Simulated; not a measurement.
# Scatterers in a linear Sb chain, part 2 of 5

Aim: how strongly do single defects scatter electrons in this chain?

DFT PBE, plane waves, PAW; relaxation of a chain's period (the session's first sound run).

So far. Step 2 (Relaxing the period): The cell's length comes to 2.736 Å with no moment.

## Step 3: Bands of the perfect wire

This step: DFT PBE, plane waves, PAW; channels and complex bands of a perfect chain.

At the relaxed period the Bloch states of the perfect chain are found at each energy: those that move forward count the open channels, and those that decay describe how a disturbance dies away inside the wire itself. An energy step of 0.035 eV is under the 0.039 eV that the program asks for its thermal average at 300 K.

The input, input.yaml:

```yaml
crystal:
  lattice:
    - [7.5, 0.0, 0.0]
    - [0.0, 7.5, 0.0]
    - [0.0, 0.0, 2.7359192824]
  atoms:
    - { symbol: Sb, position: [0.5, 0.5, 0.0] }
kpoints:
  mp_grid: { grid: [1, 1, 30] }
scf:
  occupations: { method: fermi_dirac, width: 0.05 }
hamiltonian:
  xc: pbe
output:
  transmission:
    e_range: [-2, 2]
    de: 0.035
    kmesh: [1, 1]
    reduced_basis: true
    leads: [[0, 0]]
```

The run is started by

```console
$ dft run input.yaml --threads 4 --pin off --max-ram 8192MiB --backend cpu --events-out ev --progress --plain --runs-dir out
```

Numbers of over 12 decimals in the logs are rounded to 6 here.

Log:

```text
[...]
Crystal: 1 atoms, lattice volume = 153.895 Å³
Basis set: ecut = 420 eV, 3057 PW (Γ)
Bands: 12, of which v1, the nominal top of the filled ones, is band 8 counted from 1 (7 counted from 0)
Symmetry: 16 space group operations
[...]
k-points: 16 of 30
[...]
SCF iter   1: F=—  HF=-6483.326386 eV  |F-HF|=—  |Δ(HF+E_count)|=         —  Δρ=1.80e-3  dr2=9.67e-3  ethr=1.77e-3  ⟨swp⟩=6.4  Hψ=1383  notcnv=0
[...]
SCF iter   6: F=-6483.322953 eV  HF=-6483.322953 eV  |F-HF|=2.05e-10  |Δ(HF+E_count)|=   2.29e-8  Δρ=3.72e-7  dr2=1.95e-10  ethr=5.48e-10  ⟨swp⟩=2.9  Hψ=857  notcnv=0
SCF 1 converged in 6 iterations: F = -6483.322953 eV  dr2 = 1.95e-10
[...]
transmission: 4 of 24 steps passed
transmission: 8 of 24 steps passed
[...]
transmission: 24 of 24 steps passed
SCF converged after 6 iterations
Free energy (F): -6483.322953 eV
[...]
Internal energy: -6483.319641 eV  (E = F + TS)
E sigma→0 (E₀):  -6483.321297 eV
Entropy (-TS):   -0.003312 eV (-3.312 meV/atom)
Fermi energy:    -2.002981 eV
[...]
--- Band table (eV; the first three rows and the last of 16) ---
  k-point 0: bands = [... 4 lower, -30.6011, -12.3146, -3.6455, -3.6455, 1.2831, 2.6866, 3.9032, 4.5979]
  k-point 1: bands = [... 4 lower, -30.6031, -12.2920, -3.6216, -3.6216, 1.3046, 2.7084, 3.9246, 4.6203]
  k-point 2: bands = [... 4 lower, -30.6088, -12.2241, -3.5499, -3.5499, 1.3692, 2.7740, 3.9886, 4.6876]
  k-point 15: bands = [... 4 lower, -30.4899, -7.6484, -6.0399, 0.0154, 0.0154, 4.2545, 4.2545, 6.1295]
--- Transmission ---
  basis      : 497 plane waves across, 4 finite elements along
  points     : 1, standing for a mesh of 1 x 1
  filling    : by the input's occupations and mesh, since the crystals that have channels conduct as metals do. If one of these is a semiconductor, that mesh has misplaced its level
  energies   : 115 from -2.000000 to 1.990000 eV about the Fermi level, 0.035000 eV apart; the leads are filled to 0.000000 eV, and channels, transmission and decay are at -0.005000 eV
  crystal 0  : Sb1, at the sites [0, 0], period 2.7359 Å: whole cells are its period
    offset         : up to 0.0000 Å between an atom of the period and one for which it stands
    filled         : 12.3 meV under the level at which it is neutral
    channels       : 3.000000e0 a spin
    conductance    : 4.1323e14 S/m² at 300 K; may be off by some 0.0 % by where its bands' edges are placed, 0.0 % from the distance to neutral
```

The job ended after 3.1 s (4 threads of AMD EPYC 9R45, shared host; peak memory 0.53 GiB).

This step gave:

```yaml
energy_at_zero_smearing: -6483.3213 eV
channels_at_the_energy_nearest_the_fermi_level_one_spin: 3
conductance_of_the_lead_as_this_run_defines_it: 3.000 G₀
band_gap: 0 eV
```

Table of open channels of the lead, one spin by energy, zero at the Fermi level:

energy (eV), open channels of the lead, one spin and a bar from the least value:
```
   -2.000       1.00 
   -1.790       1.00 
   -1.615       3.00 ##############################
   -1.405       3.00 ##############################
   -1.195       3.00 ##############################
   -0.985       3.00 ##############################
   -0.810       3.00 ##############################
   -0.600       3.00 ##############################
   -0.390       3.00 ##############################
   -0.215       3.00 ##############################
   -0.005       3.00 ##############################
    0.205       3.00 ##############################
    0.415       3.00 ##############################
    0.590       3.00 ##############################
    0.800       3.00 ##############################
    1.010       3.00 ##############################
    1.185       3.00 ##############################
    1.395       3.00 ##############################
    1.605       3.00 ##############################
    1.815       3.00 ##############################
```

The slowest values at each energy, most degenerate partners merged, listed up to 1.5 1/Å. The Im kz of the slowest decaying states by energy, zero at the Fermi level:

```tsv
energy (eV)	decay 1 (Å⁻¹)	decay 2 (Å⁻¹)	decay 3 (Å⁻¹)	decay 4 (Å⁻¹)
-2.0000	0.294	1.19	1.34	1.46
-1.7550	0.166	1.17	1.31	1.44
-1.5100	1.14	1.29	1.42	1.43
-1.2650	1.11	1.26	1.40	1.40
-0.9850	1.07	1.23	1.38	1.38
-0.7400	1.04	1.21	1.35	1.36
-0.4950	1.01	1.18	1.33	1.33
-0.2500	0.976	1.15	1.30	1.31
-0.0050	0.942	1.12	1.27	1.29
0.2400	0.906	1.09	1.25	1.27
0.4850	0.869	1.06	1.22	1.24
0.7650	0.824	1.03	1.19	1.21
1.0100	0.783	0.993	1.16	1.19
1.2550	0.740	0.959	1.13	1.16
1.5000	0.694	0.925	1.10	1.14
1.7450	0.645	0.888	1.07	1.11
```

By hand: the program gives 4.1323 × 10^14 S/m² over the cell's cross-section of 56.25 Å² = 5.625 × 10^-19 m², so one cell conducts 2.324 × 10^-4 S. Divided by G0 = 2e²/h = 7.748 × 10^-5 S this is 3.00 G0, a resistance of 4.30 kΩ.

At the computed energy nearest the Fermi level there are 3 channels a spin, and the thermal average gives 3.00 G₀.

## Step 4: Relaxation of the scattering region, 12 atoms, spin collinear

This step: DFT PBE, plane waves, PAW; relaxation of a junction in a chain, ends held.

System of this step: linear Sb chain, two Sb replaced by Nb, 3 periods apart. The cell holds 12 atoms: 10 Sb and 2 Nb. Cell: a = 7.500 Å, b = 7.500 Å, c = 33.731 Å, α = 90.0°, β = 90.0°, γ = 90.0°. Regions: held atoms, 8 atoms (7 Sb and 1 Nb); free atoms, 4 atoms (3 Sb and 1 Nb). Vacuum lies along a and b. The structure's axis is c.

4 atoms at the defect are free to relax, while 8 are held, a defect atom among them, so that the ends still repeat as a lead.

The input, input.yaml:

```yaml
crystal:
  lattice:
    - [7.5, 0.0, 0.0]
    - [0.0, 7.5, 0.0]
    - [0.0, 0.0, 33.7310313884]
  atoms:
    - { symbol: Sb, position: [0.5, 0.5, 0.0] }
    - { symbol: Sb, position: [0.5, 0.5, 0.081109861] }
    - { symbol: Sb, position: [0.5, 0.5, 0.162219723] }
    - { symbol: Sb, position: [0.5, 0.5, 0.243329584] }
    - { symbol: Sb, position: [0.5, 0.5, 0.324439446] }
    - { symbol: Nb, position: [0.5, 0.5, 0.412219723], spin: 2.0 }
    - { symbol: Sb, position: [0.5, 0.5, 0.5] }
    - { symbol: Sb, position: [0.5, 0.5, 0.581109861] }
    - { symbol: Nb, position: [0.5, 0.5, 0.668890139], spin: -2.0 }
    - { symbol: Sb, position: [0.5, 0.5, 0.756670416] }
    - { symbol: Sb, position: [0.5, 0.5, 0.837780277] }
    - { symbol: Sb, position: [0.5, 0.5, 0.918890139] }
magnetization:
  spin_polarized: true
kpoints:
  mp_grid: { grid: [1, 1, 2] }
scf:
  occupations: { method: fermi_dirac, width: 0.05 }
hamiltonian:
  xc: pbe
relax:
  constraints: [{ sites: [0, 1, 2, 3, 8, 9, 10, 11] }]
  f_tol: 0.03
  max_steps: 40
```

Log:

```text
[...]
Crystal: 12 atoms, lattice volume = 1897.371 Å³
Basis set: ecut = 420 eV, 37105 PW (Γ), exchange–correlation on 108×108×480 points (8 copies of the dense FFT grid, shifted against one another)
Bands: 108, of which v1, the nominal top of the filled ones, is band 88 counted from 1 (87 counted from 0)
Symmetry: 8 space group operations
[...]
k-points: 2
[...]
Starting moments: Σ|m| = 4 μB on 2 of 12 sites
Starting magnetic order: antiferromagnet; an inversion exchanges its spin sublattices: spin-degenerate at every k-point
[...]
SCF iter   1: F=—  HF=-73928.068809 eV  |F-HF|=—  |Δ(HF+E_count)|=         —  Δρ=7.45e-3 (↑7.45e-3 ↓7.45e-3)  dr2=2.79e1  dr2_m=2.98e-2  M=0.001 μB ∫|m|=4.980 μB  β_m=0.30  ethr=3.10e-3  ⟨swp⟩=6.5  Hψ=1615  notcnv=0  defer=3
[...]
SCF iter  14: F=-73928.241508 eV  HF=-73928.241514 eV  |F-HF|=6.49e-6  |Δ(HF+E_count)|=   1.24e-6  Δρ=5.73e-6 (↑5.73e-6 ↓5.48e-6)  dr2=7.12e-6  dr2_m=2.51e-7  M=0.000 μB ∫|m|=10.191 μB  ethr=2.85e-9  ⟨swp⟩=1.5  Hψ=1236  notcnv=0
SCF 1 converged in 14 iterations: F = -73928.241508 eV  dr2 = 7.12e-6
[...]
relax step   1: F+E_penalty+E_count = -73928.24150765 eV  Δ(F+E_penalty+E_count) = +0.000e0 eV  max|allowed force component| = 5.211e-1 eV/Å  Δτ_max = 0.0000 Å  (14 SCF iters, dr2 threshold 2.25e-5 eV, accepted)
[...]
Starting moments: Σ|m| = 4 μB on 2 of 12 sites; this step starts from the density that it was given
[...]
SCF iter  11: F=-73928.280953 eV  HF=-73928.280958 eV  |F-HF|=4.50e-6  |Δ(HF+E_count)|=   1.03e-6  Δρ=5.89e-6 (↑5.89e-6 ↓1.96e-6)  dr2=4.92e-6  dr2_m=1.49e-7  M=-0.774 μB ∫|m|=10.272 μB  ethr=7.21e-10  ⟨swp⟩=2.0  Hψ=1298  notcnv=0
SCF 2 converged in 11 iterations: F = -73928.280953 eV  dr2 = 4.92e-6
[...]
relax step   2: F+E_penalty+E_count = -73928.28095301 eV  Δ(F+E_penalty+E_count) = -3.945e-2 eV  max|allowed force component| = 4.222e-1 eV/Å  Δτ_max = 0.0951 Å  (11 SCF iters, dr2 threshold 1.70e-5 eV, accepted)
SCF iter   1: F=—  HF=-73928.395701 eV  |F-HF|=—  |Δ(HF+E_count)|=         —  Δρ=1.41e-3 (↑1.41e-3 ↓1.38e-3)  dr2=4.08e-1  dr2_m=1.06e-2  M=-1.385 μB ∫|m|=10.238 μB  β_m=0.30  ethr=1.15e-3  ⟨swp⟩=4.8  Hψ=868  notcnv=0  defer=12
[...]
SCF iter  10: F=-73928.363904 eV  HF=-73928.363912 eV  |F-HF|=8.00e-6  |Δ(HF+E_count)|=   1.59e-5  Δρ=8.05e-6 (↑8.05e-6 ↓6.32e-6)  dr2=9.70e-6  dr2_m=4.37e-7  M=-1.694 μB ∫|m|=10.366 μB  ethr=5.70e-9  ⟨swp⟩=3.0  Hψ=1560  notcnv=0
SCF 3 converged in 10 iterations: F = -73928.363904 eV  dr2 = 9.70e-6
relax step   3: F+E_penalty+E_count = -73928.36390360 eV  Δ(F+E_penalty+E_count) = -8.295e-2 eV  max|allowed force component| = 3.479e-1 eV/Å  Δτ_max = 0.1947 Å  (10 SCF iters, dr2 threshold 1.11e-5 eV, accepted)
[...]
relax step   4: F+E_penalty+E_count = -73928.40533292 eV  Δ(F+E_penalty+E_count) = -4.143e-2 eV  max|allowed force component| = 2.949e-1 eV/Å  Δτ_max = 0.1947 Å  (9 SCF iters, dr2 threshold 7.95e-5 eV, accepted)
[...]
relax step   5: F+E_penalty+E_count = -73928.45750803 eV  Δ(F+E_penalty+E_count) = -5.218e-2 eV  max|allowed force component| = 1.228e-1 eV/Å  Δτ_max = 0.2000 Å  (10 SCF iters, dr2 threshold 5.91e-5 eV, accepted)
[...]
relax step   6: F+E_penalty+E_count = -73928.48932666 eV  Δ(F+E_penalty+E_count) = -3.182e-2 eV  max|allowed force component| = 2.032e-1 eV/Å  Δτ_max = 0.1953 Å  (13 SCF iters, dr2 threshold 2.61e-6 eV, accepted)
[...]
relax step   7: F+E_penalty+E_count = -73928.47935252 eV  Δ(F+E_penalty+E_count) = +9.974e-3 eV  max|allowed force component| = 3.300e-1 eV/Å  Δτ_max = 0.1946 Å  (14 SCF iters, dr2 threshold 7.16e-6 eV, rejected (line search))
[...]
relax step   8: F+E_penalty+E_count = -73928.49652182 eV  Δ(F+E_penalty+E_count) = -7.195e-3 eV  max|allowed force component| = 6.171e-2 eV/Å  Δτ_max = 0.0628 Å  (15 SCF iters, accepted)
SCF iter   1: F=—  HF=-73928.497331 eV  |F-HF|=—  |Δ(HF+E_count)|=         —  Δρ=3.18e-4 (↑3.18e-4 ↓2.41e-4)  dr2=3.54e-3  dr2_m=7.67e-4  M=-2.185 μB ∫|m|=9.563 μB  β_m=0.65  ethr=3.31e-5  ⟨swp⟩=2.8  Hψ=928  notcnv=0  defer=16
[...]
SCF iter  13: F=-73928.497194 eV  HF=-73928.497194 eV  |F-HF|=3.82e-8  |Δ(HF+E_count)|=   1.71e-7  Δρ=4.18e-7 (↑3.39e-7 ↓4.18e-7)  dr2=4.14e-8  dr2_m=6.89e-10  M=-2.196 μB ∫|m|=9.553 μB  ethr=6.92e-12  ⟨swp⟩=2.0  Hψ=1615  notcnv=0
[...]
SCF 9 converged in 13 iterations: F = -73928.497194 eV  dr2 = 4.14e-8
relax step   9: F+E_penalty+E_count = -73928.49719401 eV  Δ(F+E_penalty+E_count) = -6.722e-4 eV  max|allowed force component| = 3.461e-3 eV/Å  Δτ_max = 0.0206 Å  (13 SCF iters, accepted)
SCF converged after 13 iterations
Magnetization: -2.1962 μB (86.9019 up, 89.0981 down)
Absolute magnetization: 9.5754 μB (∫|ρ↑−ρ↓|, with the PAW one-centre terms)
[...]
Per-site moments (μB) at R_I (Å): [(-0.066883, 1.128567), (0.042131, 1.128567), (-0.076202, 1.128567), (0.099636, 1.128567), (-0.361147, 1.088498), (1.625274, 1.088498), (-0.223347, 1.085678), (0.102307, 1.085678), (-2.036256, 1.102280), (0.070228, 1.128567), (-0.074463, 1.128567), (0.029323, 1.128567)]
Free energy (F): -73928.497194 eV
[...]
Internal energy: -73928.366366 eV  (E = F + TS)
E sigma→0 (E₀):  -73928.431780 eV
Entropy (-TS):   -0.130828 eV (-10.902 meV/atom)
Fermi energy:    -1.993998 eV
[...]
--- Forces (eV/Å), atoms counted from 1 ---
  atom   1  Sb     0.00000000     0.00000000    -0.25117931
  atom   2  Sb    -0.00000000     0.00000000    -0.49612044
  atom   3  Sb     0.00000000     0.00000000     1.72778394
  atom   4  Sb     0.00000000     0.00000000    -0.95398791
  atom   5  Sb    -0.00000000     0.00000000     0.00009591
  atom   6  Nb    -0.00000000     0.00000000     0.00335846
  atom   7  Sb    -0.00000000     0.00000000     0.00346139
  atom   8  Sb    -0.00000000     0.00000000    -0.00088040
  atom   9  Nb     0.00000000     0.00000000     0.63642317
  atom  10  Sb    -0.00000000     0.00000000    -0.19243915
  atom  11  Sb    -0.00000000     0.00000000    -1.24332071
  atom  12  Sb     0.00000000     0.00000000     0.76682839
  max |Σ_I F_I| component: 2.33e-5 eV/Å
--- Relaxed structure (9 steps of the walk, 8 accepted, 0 SCFs on fresh bases) ---
  F+E_penalty+E_count = -73928.49719401 eV   max|allowed force component| = 3.461e-3 eV/Å
  atoms:
    - { symbol: Sb, position: [0.5, 0.5, 0.0] }
    - { symbol: Sb, position: [0.5, 0.5, 0.081109861] }
    - { symbol: Sb, position: [0.5, 0.5, 0.162219723] }
    - { symbol: Sb, position: [0.5, 0.5, 0.243330] }
    - { symbol: Sb, position: [0.5, 0.5, 0.351547] }
    - { symbol: Nb, position: [0.5, 0.5, 0.429777] }
    - { symbol: Sb, position: [0.5, 0.5, 0.511642] }
    - { symbol: Sb, position: [0.5, 0.5, 0.589669] }
    - { symbol: Nb, position: [0.5, 0.5, 0.668890139] }
    - { symbol: Sb, position: [0.5, 0.5, 0.756670] }
    - { symbol: Sb, position: [0.5, 0.5, 0.837780277] }
    - { symbol: Sb, position: [0.5, 0.5, 0.918890139] }
```

Elapsed: 53 s, on 4 threads; peak memory 3.8 GiB.

The steps of the relaxation:

```tsv
step	energy less that of the first step (eV)	largest force component (eV/Å)
1	0.0000	0.5211
2	-0.0394	0.4222
3	-0.1224	0.3479
4	-0.1638	0.2949
5	-0.2160	0.1228
6	-0.2478	0.2032
7	-0.2378	0.3300
8	-0.2550	0.0617
9	-0.2557	0.0035
```

Relaxation step 7 was tried and not accepted.

The run keeps the 8 symmetry operations that it works with, so distortions that break them were not tested.

The atoms that moved most (Å):

```tsv
atom	dx	dy	dz	length
Sb5	0.000	0.000	0.914	0.914
Nb6	0.000	0.000	0.592	0.592
Sb7	0.000	0.000	0.393	0.393
Sb8	0.000	0.000	0.289	0.289
```

This step gave:

* energy at zero smearing: -73928.4318 eV
* total moment: -2.196 μB
* absolute moment: 9.575 μB

Site moment by atom:

```tsv
atom	site moment (μB)
Sb1	-0.07
Sb2	0.04
Sb3	-0.08
Sb4	0.10
Sb5	-0.36
Nb6	1.63
Sb7	-0.22
Sb8	0.10
Nb9	-2.04
Sb10	0.07
Sb11	-0.07
Sb12	0.03
```

The largest force component on a free atom ends at 0.003 eV/Å, under the limit of 0.03. The first Nb ends nearest to Sb at 2.64 Å and Sb at 2.76 Å; its sphere holds +1.63 μB. 1 atom of the wire itself, hydrogen apart, moved by over 0.45 Å, up to 0.91 Å.

[end of part 2 of 5]

[Logs are printed without paths, hosts, clocks, repeated set-up lines and the standing remarks that a program may print on its own settings, such as how far it seeks lower states.]

[Hosts, paths, dates, database ids (printed as entryN), source tags and the programs' standing remarks are cut or masked in the printed files.]
